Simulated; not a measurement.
**AlP monolayer: modes against uniaxial strain along the armchair direction, normal to a, with the width clamped**

Wanted: the shifts of the zone-centre modes of AlP monolayer with strain.

Calculated with an electronic-structure code; DFT PBE, scalar-relativistic, plane waves, PAW; PAW set soft_1.

This is a report of a sequence of runs, with most program output left out.

### 1. Starting point

The cell holds 2 atoms: 1 Al and 1 P. Its edges and angles: a = 3.940 Å, b = 3.940 Å, c = 24.400 Å, α = 90.0°, β = 90.0°, γ = 120.0°. Vacuum lies along c. The height across the vacuum is the one that the program set for its solve, not the one typed.

### 2. Relaxation

Harmonic phonons are second derivatives at a point where the forces vanish, and they are wanted at zero stress, so atoms and cell are relaxed first. The program lengthens the typed cell of 20.0 Å along the normal to 24.4 Å, as its cut-off of the electrostatics needs, and moves no atom.

Input file input.yaml:

```yaml
crystal:
  lattice:
    - [3.94, 0.0, 0.0]
    - [-1.97, 3.41214, 0.0]
    - [0.0, 0.0, 20.0]
  atoms:
    - { symbol: Al, position: [0.333333, 0.666667, 0.5075] }
    - { symbol: P, position: [0.666667, 0.333333, 0.4925] }
  periodic: [true, true, false]
kpoints:
  mp_grid: { grid: [9, 9, 1] }
hamiltonian:
  xc: pbe
  pseudopotentials: { kind: paw, paw: { folder: soft_1 } }
scf:
  occupations: { method: gaussian, width: 0.02 }
output:
  forces: true
  stress: true
  eigenvalues: true
  write_density: true
  write_potential: true
  elf: true
  volumetric_format: npy
relax:
  adjacent_minimum: "off"
  f_tol: 0.005
  max_steps: 80
  cell: { stress_2d_tol: 0.02 }
```

On the command line:

```sh
$ dft run input.yaml --threads 4 --pin off --max-ram 16384MiB --backend cpu --events-out ev --progress --plain --runs-dir out
```

Wall time 8.7 s (4 threads of Arm Neoverse V2, shared host); peak memory 0.51 GiB.

Relaxation path:

```
step  energy less that of the first step (eV)  largest force component (eV/Å)  volume (Å³)
   1                                   0.0000                          0.1408       328.03
   2                                  -0.0046                          0.1041       326.90
   3                                  -0.0117                          0.0388       327.14
   4                                  -0.0142                          0.0070       327.92
   5                                  -0.0143                          0.0017       327.88
   6                                  -0.0143                          0.0001       327.91
  7*                                  -0.0143                          0.0001       327.91
```

Relaxation steps marked * repeat the geometry before them on a plane-wave basis chosen anew for their cell, so energy and pressure can jump there.

The run keeps the 6 symmetry operations that it works with, so distortions that break them were not tested.

```
cell as run  before  after  change
      a (Å)   3.940  3.939  -0.0 %
      b (Å)   3.940  3.939  -0.0 %
```

The atoms that moved most (Å, along periodic axes as changes of fractional coordinates times the final cell, across vacuum about the mean position):

```
atom     dx     dy      dz  length
 Al1  0.000  0.000  -0.150   0.150
  P2  0.000  0.000   0.150   0.150
```

Final coordinates:

```cif
data_structure
_symmetry_space_group_name_H-M 'P 1'
_symmetry_Int_Tables_number 1
_cell_length_a 3.9393
_cell_length_b 3.9393
_cell_length_c 24.4000
_cell_angle_alpha 90.000
_cell_angle_beta 90.000
_cell_angle_gamma 120.000
_cell_volume 327.91
loop_
_atom_site_label
_atom_site_type_symbol
_atom_site_fract_x
_atom_site_fract_y
_atom_site_fract_z
_atom_site_occupancy
Al1 Al 0.33333 0.66667 0.40984 1
P2 P 0.66667 0.33333 0.40983 1
```

Numbers from this step:

```
gap on the k-mesh : 2.318 eV
area per atom     : 6.719 Å²
```

ELF in the ab plane at fractional z = 0.410, with atoms of Al and P within 0.2 Å of it. It is the smooth field of the valence electrons, not physical close to the nuclei.

Values, 14 rows by 14 columns, each cell a mean:
```
0.04 0.07 0.18 0.40 0.68 0.85 0.90 0.90 0.83 0.63 0.35 0.15 0.06 0.03
0.10 0.14 0.23 0.36 0.53 0.66 0.69 0.65 0.54 0.37 0.22 0.14 0.09 0.08
0.30 0.33 0.30 0.21 0.15 0.15 0.14 0.17 0.25 0.33 0.33 0.29 0.26 0.26
0.59 0.60 0.38 0.10 0.11 0.22 0.05 0.16 0.45 0.60 0.58 0.52 0.48 0.52
0.81 0.81 0.46 0.07 0.39 0.36 0.13 0.56 0.79 0.80 0.73 0.66 0.66 0.73
0.91 0.89 0.51 0.07 0.08 0.15 0.57 0.90 0.90 0.85 0.74 0.69 0.78 0.86
0.93 0.89 0.50 0.09 0.12 0.55 0.87 0.93 0.91 0.78 0.53 0.57 0.82 0.91
0.91 0.81 0.43 0.22 0.50 0.86 0.92 0.90 0.74 0.28 0.08 0.37 0.83 0.91
0.83 0.65 0.35 0.36 0.66 0.85 0.88 0.75 0.31 0.03 0.02 0.35 0.82 0.88
0.61 0.38 0.25 0.40 0.65 0.78 0.77 0.41 0.06 0.02 0.09 0.49 0.77 0.77
0.33 0.17 0.18 0.37 0.58 0.70 0.67 0.40 0.21 0.23 0.42 0.65 0.67 0.57
0.12 0.08 0.14 0.33 0.54 0.69 0.75 0.74 0.72 0.72 0.72 0.66 0.50 0.31
0.04 0.04 0.13 0.33 0.58 0.77 0.86 0.91 0.90 0.85 0.74 0.53 0.28 0.11
0.02 0.04 0.14 0.36 0.65 0.84 0.91 0.93 0.91 0.82 0.62 0.34 0.12 0.04
```
Columns run along a (3.9 Å), rows up along b (3.9 Å). Atoms in or near the plane, at fractional coordinates: Al at (0.33, 0.67), P at (0.67, 0.33).

Valence density in the ab plane at fractional z = 0.410, with atoms of Al and P within 0.2 Å of it. It is the smooth field of the valence electrons, not physical close to the nuclei.

Ten even steps from '_' (0.03 e/Å³) to '@' (0.81 e/Å³), each cell a mean:
```
______..::==++==--::..______
____....::------::..________
......................______
::::::..______..::::::......
----::______..::------------
++==::____..::==************
**==::....::==##%%%%####@@%%
++--::..::==**@@@@**==##@@%%
==::....::==##@@**..::**@@##
::......::==####--..--##**==
..____..::==####++++##**==::
______..::==##@@@@%%**==::..
______..::==##@@@@**==::____
______..::==**##**==::..____
```
Columns run along a (3.9 Å), rows up along b (3.9 Å). Atoms in or near the plane, at fractional coordinates: Al at (0.33, 0.67), P at (0.67, 0.33).

Electrostatic potential energy in the ab plane at fractional z = 0.410, with atoms of Al and P within 0.2 Å of it. With pseudopotentials it is smooth inside the atoms' cores, unlike the true potential.

Ten even steps from '_' (-53 eV) to '@' (-1 eV), each cell a mean:
```
@@@@@@@@%%########%%@@@@@@@@
@@@@@@%%**********%%@@@@@@@@
@@@@##****%%##****%%@@@@@@@@
@@%%****@@@@@@****%%@@@@@@@@
%%##**%%@@@@%%**##%%%%%%%%%%
%%****%%@@%%**##%%##****##%%
##****####****####==::::==##
%%##******##%%**::______--##
%%%%####%%%%##--________==##
@@@@@@@@@@%%**..______..**%%
@@@@@@@@@@%%++______..++%%@@
@@@@@@@@@@%%++::::--++%%@@@@
@@@@@@@@@@%%##****##%%@@@@@@
@@@@@@@@@@%%%%%%%%%%@@@@@@@@
```
Columns run along a (3.9 Å; values clipped at the 3rd and 97th percentile), rows up along b (3.9 Å). Atoms in or near the plane, at fractional coordinates: Al at (0.33, 0.67), P at (0.67, 0.33).

### 3. Tight relaxation

Phonons need small forces and stress, so the relaxation is finished with tight tolerances on 9×9×1 k points.

input.yaml, the sections that differ from step 2:

```yaml
crystal:
  lattice:
    - [3.9392679771, 0.0, 0.0]
    - [-1.9696339886, 3.4115061405, 0.0]
    - [0.0, 0.0, 24.4]
  atoms:
    - { symbol: Al, position: [0.3333333333, 0.6666666667, 0.4098436716] }
    - { symbol: P, position: [0.6666666667, 0.3333333333, 0.4098284596] }
  periodic: [true, true, false]
scf:
  occupations: { method: fixed }
relax:
  adjacent_minimum: "off"
  f_tol: 0.001
  max_steps: 60
  cell: { stress_2d_tol: 0.002 }
# kpoints, hamiltonian, output: as in step 2
```

The job ended after 3.9 s (4 threads; peak memory 0.5 GiB).

Little changed from the start: no atom moved by 0.005 Å and no cell edge by 0.1 %.

This step gave:

```yaml
gap_on_the_k_mesh: 2.319 eV
```

ELF in the ab plane at fractional z = 0.410, with atoms of Al and P within 0.2 Å of it. It is the smooth field of the valence electrons, not physical close to the nuclei.

Ten even steps from '0' (0.02) to '9' (0.93), each cell a mean:
```
00147999863100
01235776532100
33321111233222
66301201466555
88404315887677
99500169997789
99501599985689
98425999720389
86337997300389
63246884000588
31136774224676
10135777777753
00136899997521
00136999986310
```
Columns run along a (3.9 Å), rows up along b (3.9 Å). Atoms in or near the plane, at fractional coordinates: Al at (0.33, 0.67), P at (0.67, 0.33).

Electrostatic potential energy in the ab plane at fractional z = 0.410, with atoms of Al and P within 0.2 Å of it. With pseudopotentials it is smooth inside the atoms' cores, unlike the true potential.

Ten even steps from '_' (-53 eV) to '@' (-1 eV), each cell a mean:
```
@@@@@@@@%%########%%@@@@@@@@
@@@@@@%%**********%%@@@@@@@@
@@@@##****%%##****%%@@@@@@@@
@@%%****@@@@@@****%%@@@@@@@@
%%##**%%@@@@%%**##%%%%%%%%%%
%%****%%@@%%**##%%##****##%%
##****####****####==::::==##
%%##******##%%**::______--##
%%%%####%%%%##--________==##
@@@@@@@@@@%%**..______..**%%
@@@@@@@@@@%%++______..++%%@@
@@@@@@@@@@%%++::::--++%%@@@@
@@@@@@@@@@%%##****##%%@@@@@@
@@@@@@@@@@%%%%%%%%%%@@@@@@@@
```
Columns run along a (3.9 Å; values clipped at the 3rd and 97th percentile), rows up along b (3.9 Å). Atoms in or near the plane, at fractional coordinates: Al at (0.33, 0.67), P at (0.67, 0.33).

Valence density in the ab plane at fractional z = 0.410, with atoms of Al and P within 0.2 Å of it. It is the smooth field of the valence electrons, not physical close to the nuclei.

Ten even steps from '_' (0.03 e/Å³) to '@' (0.81 e/Å³), each cell a mean:
```
______..::==++==--::..______
____....::------::..________
......................______
::::::..______..::::::......
----::______..::------------
++==::____..::==************
**==::....::==##%%%%####@@%%
++--::..::==**@@@@**==##@@%%
==::....::==##@@**..::**@@##
::......::==####--..--##**==
..____..::==####++++##**==::
______..::==##@@@@%%**==::..
______..::==##@@@@**==::____
______..::==**##**==::..____
```
Columns run along a (3.9 Å), rows up along b (3.9 Å). Atoms in or near the plane, at fractional coordinates: Al at (0.33, 0.67), P at (0.67, 0.33).

The forces vanish by symmetry, within the tolerances set. Within 0.01 Å the structure now has space group P-6m2, not the P3m1 of the start.

### 4. Zone-centre response at rest

The force constants come from the linear response of the density to a displacement.

The modes at rest are the reference of the series.

input.yaml, the sections that differ from step 3:

```yaml
crystal:
  lattice:
    - [3.9391964368, 0.0, 0.0]
    - [-1.9695982184, 3.4114441847, 0.0]
    - [0.0, 0.0, 24.4]
  atoms:
    - { symbol: Al, position: [0.3333333333, 0.6666666667, 0.4098360656] }
    - { symbol: P, position: [0.6666666667, 0.3333333333, 0.4098360656] }
  periodic: [true, true, false]
output:
  eigenvalues: true
phonons:
  method: dfpt
# kpoints, hamiltonian, scf: as in step 3
# relax: removed
```

The job ended after 7.2 s (4 threads; peak memory 0.72 GiB; 27 s of CPU time).

Numbers from this step:

```yaml
sum_rule_residual_before_enforcement: 1.70e-4 eV/Å²
point_group: -6m2
highest_optical_mode_at_the_zone_centre_no_lo_to_term: 523.8 cm⁻¹
lowest_optical_zone_centre_mode: 54.95 cm⁻¹
```

Without the LO-TO term. Patterns of degenerate modes are one choice out of their space. The modes at Γ (shares of kinetic energy by element, %):

```
mode  frequency (cm⁻¹)  symmetry  Al %  P %
   1               0.0  acoustic    47   53
   2               0.0  acoustic    47   53
   3               0.0  acoustic    47   53
   4              55.0      A2''    53   47
   5             523.8        E'    53   47
   6             523.8        E'    53   47
```

Displacements in mode 4 (55.0 cm⁻¹), the largest set to 1:
```
Al1  0.00  0.00  1.00
P2   0.00  0.00 -0.87
```

Displacements in mode 6 (523.8 cm⁻¹), the largest set to 1:
```
Al1  1.00  0.00  0.00
P2  -0.87  0.00  0.00
```

Before it was imposed, the acoustic sum rule was missed by 1.7e-4 eV/Å². Small misses are needed for a sound result but don't prove that mesh and cutoff are converged. The lowest optical mode is real, 55.0 cm⁻¹.

### 5. Relaxation of a member: uniaxial strain of +5 % along the armchair direction, normal to a, with the width clamped

The cell takes a uniaxial strain of +5 % along the armchair direction, normal to a, with the width clamped. The cell is held, and the atoms relax in it.

input.yaml, the sections that differ from step 4:

```yaml
crystal:
  lattice:
    - [3.9391964368, 0.0, 0.0]
    - [-1.9695982184, 3.5820163938, 0.0]
    - [0.0, 0.0, 24.4]
  atoms:
    - { symbol: Al, position: [0.3352146711, 0.6704293421, 0.4098360656] }
    - { symbol: P, position: [0.6647853289, 0.3295706579, 0.4098360656] }
  periodic: [true, true, false]
output:
  forces: true
  stress: true
  eigenvalues: true
relax:
  adjacent_minimum: "off"
  f_tol: 0.001
  max_steps: 60
# kpoints, hamiltonian, scf: as in step 4
# phonons: removed
```

Run time: 7.7 s. Hardware: 4 threads; peak memory 0.56 GiB.

Hardly anything moved in the relaxation; the energy changed by under 0.2 meV an atom.

This step gave:

```
gap on the k-mesh : 1.698 eV
area per atom     : 7.055 Å²
```

The largest force component left is 0.081 meV/Å.

### 6. Zone-centre modes of the member: uniaxial strain of +5 % along the armchair direction, normal to a, with the width clamped

The zone-centre modes follow for uniaxial strain of +5 % along the armchair direction, normal to a, with the width clamped.

input.yaml, the sections that differ from step 5:

```yaml
crystal:
  lattice:
    - [3.9391964368, 0.0, 0.0]
    - [-1.9695982184, 3.5820163938, 0.0]
    - [0.0, 0.0, 24.4]
  atoms:
    - { symbol: Al, position: [0.3355375135, 0.671075027, 0.4098360656] }
    - { symbol: P, position: [0.6644624865, 0.328924973, 0.4098360656] }
  periodic: [true, true, false]
output:
  eigenvalues: true
phonons:
  method: dfpt
# kpoints, hamiltonian, scf: as in step 5
# relax: removed
```

The job ended after 9.6 s (4 threads; peak memory 0.78 GiB; 35 s of CPU time).

Numbers from this step:

```
sum-rule residual before enforcement                    : 1.24e-5 eV/Å²
point group                                             : mm2
highest optical mode at the zone centre (no LO-TO term) : 476.1 cm⁻¹
lowest optical zone-centre mode                         : 98.1 cm⁻¹
```

Without the LO-TO term. Patterns of degenerate modes are one choice out of their space. Modes at Γ, with each element's share of the kinetic energy:

```
mode  frequency (cm⁻¹)  symmetry  Al %  P %
   1               0.0  acoustic    47   53
   2               0.0  acoustic    47   53
   3               0.0  acoustic    47   53
   4              98.1        B1    53   47
   5             462.7        A1    53   47
   6             476.1        B2    53   47
```

Displacements in mode 4 (98.1 cm⁻¹), the largest set to 1:
```
Al1  0.00  0.00  1.00
P2   0.00  0.00 -0.87
```

Displacements in mode 5 (462.7 cm⁻¹), the largest set to 1:
```
Al1  0.00  1.00  0.00
P2   0.00 -0.87  0.00
```

The lowest optical mode is real, 98.1 cm⁻¹, and the highest lies at 476.1 cm⁻¹.

For the highest optical mode at the zone centre (no LO-TO term), step 4 gave 524 cm⁻¹; this run, with strain 5 %, gives 476 cm⁻¹ (-9 %).

(Continued in part 2 of 2.)

[Logs are printed without paths, hosts, clocks, repeated set-up lines and the standing remarks that a program may print on its own settings, such as how far it seeks lower states.]

[Hosts, paths, dates, database ids (printed as entryN), source tags and the programs' standing remarks are cut or masked in the printed files.]
